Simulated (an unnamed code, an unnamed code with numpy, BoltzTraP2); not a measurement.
# Carriers in NaLiH2 (invented, CuAu-ordered zincblende type), part 3 of 3

Wanted: the gap, valleys, effective masses and constant-relaxation-time transport of NaLiH2 (invented, CuAu-ordered zincblende type).

unnamed code; DFT PBE, scalar-relativistic, plane waves, PAW.

So far. Step 6 (Band mesh and path): The path shows an indirect gap of 3.58 eV (valence top between M and Γ, conduction bottom between Z and R). The least direct gap is 4.37 eV. Step 9 (Effective masses): The refined gap is 3.576 eV, 41 meV under the value on the ground-state mesh, which misses an extremum.

### Step 10. Transport from the interpolated bands

Boltzmann transport with one relaxation time: doping only moves the chemical potential, and τ drops out of the Seebeck and Hall coefficients.

This step: DFT PBE, scalar-relativistic, plane waves, PAW (unnamed code with numpy post-processing).

Numbers from this step:

* hole density-of-states mass at 300 K: 5.68 m_e, all valleys
* electron density-of-states mass at 300 K: 2.21 m_e, all valleys; rough where light
* gap used: 3.576 eV

Rigid bands, constant relaxation time; rows that the mesh does not resolve are left out; y agrees with x. Transport, by row, the first 40 of 48 rows:

```tsv
T (K)	doping (cm^-3, + holes)	mu - E_VBM (eV)	S x (uV/K)	S z (uV/K)	sigma/tau x (1/(Ω m s))	sigma/tau z (1/(Ω m s))	kappa_e/tau x (W/(m K s))	kappa_e/tau z (W/(m K s))	S² sigma/tau x (W/(m K² s))	S² sigma/tau z (W/(m K² s))	R_H, B along z (cm³/C)	Lorenz number (1e-8 V²/K²)	conductivity mass (m_e)	minority/majority carriers	mean S with tau ~ 1/DOS (uV/K)
300	-1.00e21	3.752	-55.4	-52.8	2.70e19	3.32e19	1.86e14	2.29e14	8.27e10	9.26e10	-0.00535	2.3	0.97	3.20e-64	-39.2
300	-3.00e20	3.643	-119.5	-116.9	7.97e18	1.03e19	4.88e13	6.12e13	1.14e11	1.41e11	-0.0185	2.02	0.966	7.20e-62	-98.2
300	-1.00e20	3.592	-199.3	-200.3	2.69e18	3.46e18	1.51e13	1.85e13	1.07e11	1.39e11	-0.0558	1.84	0.957	1.60e-60	-174.1
300	-3.00e19	3.553	-296.9	-300.3	8.17e17	1.04e18	4.39e12	5.33e12	7.20e10	9.37e10	-0.185	1.76	0.949	2.30e-59	-268.6
300	-1.00e19	3.522	-389.7	-393.9	2.74e17	3.46e17	1.45e12	1.75e12	4.16e10	5.37e10	-0.556	1.74	0.946	2.30e-58	-360.2
300	-3.00e18	3.49	-492.8	-497.3	8.23e16	1.04e17	4.34e11	5.24e11	2.00e10	2.57e10	-1.85	1.73	0.944	2.60e-57	-462.8
300	-1.00e18	3.462	-587.3	-591.9	2.75e16	3.46e16	1.45e11	1.74e11	9.47e9	1.21e10	-5.55	1.73	0.944	2.40e-56	-557.2
300	-1.00e17	3.402	-785.6	-790.2	2.75e15	3.46e15	1.45e10	1.74e10	1.70e9	2.16e9	-55.5	1.73	0.944	2.40e-54	-755.4
300	1.00e17	0.2102	920	921.3	8.51e14	3.40e15	5.18e9	1.65e10	7.20e8	2.88e9	42	1.76	1.66	2.40e-54	874
300	1.00e18	0.1507	721.6	722.9	8.51e15	3.40e16	5.19e10	1.65e11	4.43e9	1.77e10	4.2	1.76	1.66	2.40e-56	675.7
300	3.00e18	0.1222	627	628.3	2.55e16	1.02e17	1.56e11	4.95e11	1.00e10	4.02e10	1.4	1.76	1.66	2.60e-57	581.1
300	1.00e19	0.0909	523.5	524.6	8.50e16	3.40e17	5.19e11	1.65e12	2.33e10	9.34e10	0.419	1.76	1.66	2.40e-58	477.8
300	3.00e19	0.062	429.5	430.3	2.55e17	1.02e18	1.56e12	4.95e12	4.70e10	1.89e11	0.139	1.76	1.66	2.60e-59	384.4
300	1.00e20	0.0292	328.1	327.6	8.44e17	3.40e18	5.22e12	1.65e13	9.08e10	3.65e11	0.0411	1.77	1.66	2.20e-60	284.7
300	3.00e20	-0.004	239.6	235.6	2.50e18	1.02e19	1.59e13	4.98e13	1.43e11	5.66e11	0.0132	1.79	1.67	2.00e-61	200.4
300	1.00e21	-0.0512	153.5	137.9	8.20e18	3.37e19	5.62e13	1.71e14	1.93e11	6.41e11	0.0035	1.89	1.69	9.70e-63	120.1
600	-1.00e21	3.743	-105.6	-101	2.70e19	3.30e19	3.54e14	4.23e14	3.01e11	3.36e11	-0.00529	2.17	0.972	3.70e-32	-76.4
600	-3.00e20	3.618	-189.1	-184.8	8.04e18	1.01e19	9.36e13	1.14e14	2.88e11	3.46e11	-0.0181	1.91	0.968	1.40e-30	-158.8
600	-1.00e20	3.543	-277.8	-274.4	2.68e18	3.40e18	2.98e13	3.60e13	2.07e11	2.56e11	-0.0548	1.82	0.965	1.70e-29	-246.4
600	-3.00e19	3.475	-379.4	-376.5	8.06e17	1.02e18	8.77e12	1.06e13	1.16e11	1.45e11	-0.183	1.78	0.963	2.20e-28	-347.4
600	-1.00e19	3.417	-473.5	-470.7	2.69e17	3.41e17	2.91e12	3.50e12	6.03e10	7.54e10	-0.549	1.77	0.963	2.00e-27	-441.2
600	-3.00e18	3.354	-577	-574.3	8.07e16	1.02e17	8.71e11	1.05e12	2.69e10	3.37e10	-1.83	1.77	0.962	2.30e-26	-544.7
600	-1.00e18	3.297	-671.6	-668.9	2.69e16	3.41e16	2.90e11	3.49e11	1.21e10	1.52e10	-5.49	1.76	0.962	2.00e-25	-639.3
600	-1.00e17	3.178	-870	-867.3	2.69e15	3.41e15	2.90e10	3.49e10	2.04e9	2.56e9	-54.9	1.76	0.962	2.00e-23	-837.7
600	1.00e17	0.4764	1031	988.6	9.02e14	3.06e15	1.19e10	2.49e10	9.59e8	2.99e9	29.6	1.67	1.74	2.00e-23	962.3
600	1.00e18	0.3573	832.8	790.2	9.02e15	3.06e16	1.19e11	2.49e11	6.26e9	1.91e10	2.96	1.67	1.74	2.00e-25	763.9
600	3.00e18	0.3005	738.2	695.5	2.71e16	9.18e16	3.57e11	7.46e11	1.47e10	4.44e10	0.985	1.67	1.74	2.30e-26	669.2
600	1.00e19	0.2381	634.5	591.8	9.02e16	3.06e17	1.19e12	2.49e12	3.63e10	1.07e11	0.295	1.67	1.74	2.00e-27	565.6
600	3.00e19	0.1809	540.1	497.2	2.71e17	9.17e17	3.57e12	7.46e12	7.90e10	2.27e11	0.0982	1.67	1.74	2.30e-28	471.1
600	1.00e20	0.1175	437.1	393.6	9.04e17	3.05e18	1.19e13	2.49e13	1.73e11	4.73e11	0.0292	1.67	1.74	2.00e-29	368.2
600	3.00e20	0.0572	344.6	299.4	2.72e18	9.08e18	3.60e13	7.52e13	3.24e11	8.14e11	0.0095	1.69	1.75	2.10e-30	275.5
600	1.00e21	-0.0172	247.9	197.6	9.27e18	2.93e19	1.22e14	2.55e14	5.70e11	1.14e12	0.00263	1.74	1.77	1.50e-31	177.5
900	-1.00e21	3.724	-147.2	-141.3	2.72e19	3.27e19	5.23e14	6.16e14	5.89e11	6.53e11	-0.00521	2.12	0.971	2.60e-21	-108
900	-3.00e20	3.578	-237.2	-231.4	8.10e18	9.97e18	1.44e14	1.71e14	4.56e11	5.34e11	-0.0178	1.95	0.969	5.70e-20	-198.6
900	-1.00e20	3.478	-328.1	-322.5	2.70e18	3.34e18	4.66e13	5.51e13	2.90e11	3.48e11	-0.0536	1.89	0.968	6.30e-19	-289.4
900	-3.00e19	3.379	-430.5	-425.1	8.09e17	1.00e18	1.38e13	1.63e13	1.50e11	1.81e11	-0.179	1.86	0.967	7.50e-18	-391.7
900	-1.00e19	3.292	-524.8	-519.4	2.70e17	3.35e17	4.59e12	5.43e12	7.43e10	9.04e10	-0.537	1.86	0.967	6.90e-17	-485.9
900	-3.00e18	3.199	-628.4	-623	8.09e16	1.00e17	1.37e12	1.63e12	3.19e10	3.90e10	-1.79	1.85	0.967	7.70e-16	-589.5
900	-1.00e18	3.113	-723	-717.7	2.70e16	3.35e16	4.58e11	5.42e11	1.41e10	1.73e10	-5.38	1.85	0.967	6.90e-15	-684.2
900	-1.00e17	2.934	-921.4	-916.1	2.70e15	3.35e15	4.58e10	5.42e10	2.29e9	2.81e9	-53.8	1.85	0.967	6.90e-13	-882.6
```

Mean of the diagonal. The Seebeck coefficient by p-type doping:

```tsv
p-type doping (cm^-3)	300 K (μV/K)	600 K (μV/K)	900 K (μV/K)
1.0e17	920	1017	1065
1.0e18	722	819	866
3.0e18	627	724	772
1.0e19	524	620	668
3.0e19	430	526	573
1.0e20	328	423	470
3.0e20	238	330	376
1.0e21	148	231	274
```

The density of states by energy, zero at the valence-band maximum; read off at these points:

```tsv
energy (eV)	density of states (states/eV/cell)
-1.40	1.18
-1.20	1.37
-1.00	1.39
-0.80	2.20
-0.60	2.48
-0.40	2.70
-0.20	2.96
0.00	0.308
0.20	0
0.40	0
0.60	0
0.80	0
1.00	0
1.20	0
1.40	0
1.60	0
1.80	0
2.00	0
2.20	0
2.40	0
2.60	0
2.80	0
3.00	0
3.20	0
3.40	0
3.60	0.169
3.80	0.458
4.00	0.691
4.20	0.971
4.40	1.25
4.60	1.28
4.80	1.44
4.90	1.53
5.00	1.41
```

Settings: bands on 18×18×12 points, 2389 star functions (5 a point), sums on 99×99×70; no shift of the gap.

The thermal density-of-states mass of electrons, 2.2 mₑ, agrees with 2.2 mₑ from the curvature and the valley count.

### Step 11. The same bands in BoltzTraP2

BoltzTraP2 reads the same dense bands, as an independent check.

This step: DFT PBE, scalar-relativistic, plane waves, PAW; rigid bands, constant relaxation time (BoltzTraP2 26.3.1).

Launch:

```console
> btp2 -vv -n 2 interpolate -m 8 -e -0.2 -E 0.2 boltztrap.boltztrap
> btp2 -vv -n 2 integrate interpolation.bt2 300:1000:300
```

Numbers of over 12 decimals in the logs are rounded to 6 here.

What it wrote:

```text
[... loader messages cut ...]
INFO    │ successfully loaded a VASP calculation
INFO    │ Fermi energy: 0.047399
INFO    │ Number of independent second-order linear response tensors: 2
INFO    │ Nvalence (before BANDANA) = 14.0
INFO    │ BANDANA output
INFO    │ 5 -0.139694 -0.023889 True
INFO    │ 6 -0.087891 -0.018387 True
INFO    │ 7 0.113185 0.218915 True
INFO    │ 8 0.124750 0.320173 True
INFO    │ 9 0.216415 0.429053 True
INFO    │ 10 0.228272 0.435743 True
INFO    │ Nvalence (after BANDANA chops off low and high lying bands) = 4.0
INFO    │ there are 385 irreducible k points in the input
INFO    │ 3080 irreducible k points have been requested
INFO    │ 16 unique rotations
INFO    │ 49280 total k points in the sphere
INFO    │ 3538 irreducible k points have been generated
INFO    │ the interpolation took 0.738 s
INFO    │ about to save the results to <dir>
INFO    │ saving the results took 0.109 s
INFO    │ successfully loaded a BT2 calculation
INFO    │ Fermi energy: 0.047399
INFO    │ sucessfully loaded interpolation.bt2
INFO    │ rebuilding the bands took 0.457 s
INFO    │ computing the DOS took 0.254 s
INFO    │ smoothing the DOS took 0.000674 s
INFO    │ Temperatures: [300. 600. 900.]
INFO    │ Fermi level from DFT: 0.047399
INFO    │ Refined Fermi level: 0.047432
INFO    │ Intrinsic chemical potential for each T: [0.04743176 0.04743176 0.04743176]
INFO    │ Chemical potentials: [-0.11333517 -0.11286023 -0.11238529 ...  0.40814812  0.40862306
INFO    │   0.409098  ]
INFO    │ computing the FD moments took 0.341 s
INFO    │ trace output file: interpolation.trace
INFO    │ conductivity/seebeck output file: interpolation.condtens
INFO    │ Hall coefficient output file: interpolation.halltens
INFO    │ JSON output file: interpolation.btj
```

Wall time 5 s (2 threads of Arm Neoverse V2, shared host); peak memory 0.39 GiB; 5.5 s of CPU time.

Resolved: 1.6 or more steps of the interpolation mesh to the thermal or Fermi wavevector, and some 400 points in the thermal shell; interpolated between the rows of .condtens and .halltens to the stated doping; y agrees with x. Transport, by row:

```tsv
T (K)	doping (cm^-3, + holes)	mu - E_VBM (eV)	S x (uV/K)	S z (uV/K)	sigma/tau x (1/(Ω m s))	sigma/tau z (1/(Ω m s))	kappa_e/tau x (W/(m K s))	kappa_e/tau z (W/(m K s))	R_H xyz, B along z (cm³/C)	resolved by the mesh
300	-1.00e21	3.752	-56.5	-54	2.72e19	3.32e19	1.82e14	2.28e14	-0.00529	yes
300	-3.00e20	3.642	-119.7	-114.7	7.88e18	1.02e19	4.95e13	6.14e13	-0.0186	yes
300	-1.00e20	3.591	-196.4	-198.6	2.72e18	3.48e18	1.53e13	1.83e13	-0.0549	yes
300	-3.00e19	3.552	-294.9	-298.8	8.30e17	1.05e18	4.38e12	5.29e12	-0.182	yes
300	-1.00e19	3.522	-388.2	-392.4	2.78e17	3.49e17	1.44e12	1.75e12	-0.547	yes
300	-1.00e18	3.461	-586	-590.3	2.78e16	3.49e16	1.43e11	1.73e11	-5.48	yes
300	1.00e18	0.1511	720.1	723	8.48e15	3.35e16	5.19e10	1.65e11	4.22	yes
300	1.00e19	0.0914	522.2	524.8	8.47e16	3.35e17	5.24e11	1.66e12	0.421	yes
300	3.00e19	0.0624	428.3	430.5	2.54e17	1.01e18	1.58e12	4.97e12	0.14	yes
300	1.00e20	0.0295	327.3	328	8.41e17	3.36e18	5.27e12	1.66e13	0.0412	yes
300	3.00e20	-0.0037	239.2	236.1	2.49e18	1.01e19	1.60e13	4.99e13	0.0132	yes
300	1.00e21	-0.0513	153.7	138.6	8.21e18	3.36e19	5.63e13	1.71e14	0.00349	yes
600	-1.00e21	3.742	-105.2	-101.3	2.70e19	3.29e19	3.54e14	4.21e14	-0.00529	yes
600	-3.00e20	3.617	-188.7	-184.4	8.04e18	1.01e19	9.38e13	1.14e14	-0.0181	yes
600	-1.00e20	3.543	-277	-273.6	2.69e18	3.38e18	2.99e13	3.61e13	-0.0545	yes
600	-3.00e19	3.474	-378.4	-375.5	8.08e17	1.02e18	8.82e12	1.06e13	-0.182	yes
600	-1.00e19	3.416	-472.4	-469.7	2.70e17	3.40e17	2.92e12	3.51e12	-0.546	yes
600	-1.00e18	3.296	-670.5	-667.9	2.70e16	3.40e16	2.90e11	3.49e11	-5.46	yes
600	1.00e18	0.3575	832.4	790.5	9.01e15	3.05e16	1.18e11	2.47e11	2.97	yes
600	1.00e19	0.2383	634.3	592.1	9.01e16	3.05e17	1.19e12	2.48e12	0.296	yes
600	3.00e19	0.1812	539.9	497.5	2.70e17	9.15e17	3.57e12	7.45e12	0.0985	yes
600	1.00e20	0.1177	436.9	393.9	9.03e17	3.04e18	1.19e13	2.49e13	0.0293	yes
600	3.00e20	0.0573	344.5	299.8	2.72e18	9.06e18	3.60e13	7.51e13	0.00952	yes
600	1.00e21	-0.0171	247.8	197.9	9.27e18	2.93e19	1.22e14	2.55e14	0.00263	yes
900	-1.00e21	3.724	-147	-141.4	2.72e19	3.26e19	5.24e14	6.14e14	-0.00521	yes
900	-3.00e20	3.577	-236.8	-231.3	8.10e18	9.93e18	1.44e14	1.71e14	-0.0177	yes
900	-1.00e20	3.477	-327.5	-322.3	2.70e18	3.33e18	4.67e13	5.52e13	-0.0535	yes
900	-3.00e19	3.378	-429.9	-424.7	8.10e17	1.00e18	1.38e13	1.64e13	-0.179	yes
900	-1.00e19	3.292	-524.1	-519.1	2.70e17	3.34e17	4.60e12	5.43e12	-0.536	yes
900	-1.00e18	3.112	-722.3	-717.2	2.70e16	3.34e16	4.57e11	5.39e11	-5.37	yes
900	1.00e18	0.5847	884.4	829.5	9.84e15	2.63e16	1.56e11	2.94e11	2.24	yes
900	1.00e19	0.4059	686.2	631.2	9.84e16	2.63e17	1.57e12	2.96e12	0.223	yes
900	3.00e19	0.3205	591.6	536.6	2.96e17	7.89e17	4.73e12	8.88e12	0.0743	yes
900	1.00e20	0.2261	488.1	432.9	9.87e17	2.62e18	1.58e13	2.96e13	0.0222	yes
900	3.00e20	0.138	394.1	338.6	2.97e18	7.79e18	4.73e13	8.90e13	0.00727	yes
900	1.00e21	0.0348	292.3	236.2	1.01e19	2.52e19	1.58e14	2.98e14	0.00207	yes
```

Where its mesh resolves the carriers it lies within 3 µV/K of the own sums, in the mean over directions.

### Step 12. Transport again, with the gap or the interpolation changed

Another number of star functions tests whether the interpolation has settled.

This step: DFT PBE, scalar-relativistic, plane waves, PAW (unnamed code with numpy post-processing).

Mean of the diagonal. Table of Seebeck coefficient by n-type doping:

```tsv
n-type doping (cm^-3)	300 K (μV/K)	600 K (μV/K)	900 K (μV/K)
1.0e17	-787	-869	-920
1.0e18	-589	-671	-721
3.0e18	-494	-576	-627
1.0e19	-391	-472	-523
3.0e19	-298	-378	-429
1.0e20	-200	-277	-326
3.0e20	-119	-188	-235
1.0e21	-54.6	-104	-145
```

Mean of the diagonal. Table of Seebeck coefficient by p-type doping:

```tsv
p-type doping (cm^-3)	300 K (μV/K)	600 K (μV/K)	900 K (μV/K)
1.0e17	920	1017	1065
1.0e18	722	819	866
3.0e18	627	724	772
1.0e19	524	620	668
3.0e19	430	526	573
1.0e20	328	423	470
3.0e20	238	330	376
1.0e21	148	231	274
```

Settings: bands on 18×18×12 points, 5521 star functions (12 a point), sums on 132×132×96; no shift of the gap.

For p-type 1e18 cm⁻³ at 900 K the Seebeck coefficient goes from 866 to 866 µV/K.

### Step 13. Results

- gap: 3.576 eV, indirect
- valence-band maximum: Γ–M at 0.40
- conduction-band minimum: k = (0, 0.45, -0.5)
- electron masses (mₑ): 0.543, 0.819, 1.46
- electron valleys: 4
- hole masses (mₑ): 0.873, 2.11, 4.07
- hole valleys: 4
- Seebeck coefficient at 300 K, n-type 1e19 cm⁻³ (x, y, z): -390, -390, -394 µV/K
- Seebeck coefficient at 300 K, p-type 1e19 cm⁻³ (x, y, z): 524, 524, 525 µV/K

**Reading.** NaLiH2 (invented, CuAu-ordered zincblende type) has an indirect gap of 3.58 eV at this level, from Γ–M at 0.40 to k = (0, 0.45, -0.5), with conductivity masses of 0.80 mₑ (from the curvature) for electrons and 1.6 mₑ for holes. The conduction valley is anisotropic: its heaviest mass is 2.7 times its lightest. At 1e20 cm⁻³ and 300 K the power factor over τ is larger for holes, by a factor of 1.5; equal relaxation times are assumed, which favours heavy bands. BoltzTraP2 and the finer own interpolation differ by 0 µV/K in the median over 36 shared points, 3 at most. Between 1e17 and 1e18 cm⁻³ the Seebeck coefficient of holes falls by 198 µV/K, the (k/e) ln 10 = 198 µV/K a decade of a non-degenerate gas. Semilocal functionals usually give gaps that are too small, and light masses that are too light along with them. The structure was built on a prototype and is not known to exist; its stability against other structures was not tested.

[Launcher and loader lines and one remark on files are left out of these logs.]

[Logs are printed without paths, hosts, clocks, repeated set-up lines and the standing remarks that a program may print on its own settings, such as how far it seeks lower states.]

[Hosts, paths, dates, database ids (printed as entryN), source tags and the programs' standing remarks are cut or masked in the printed files.]
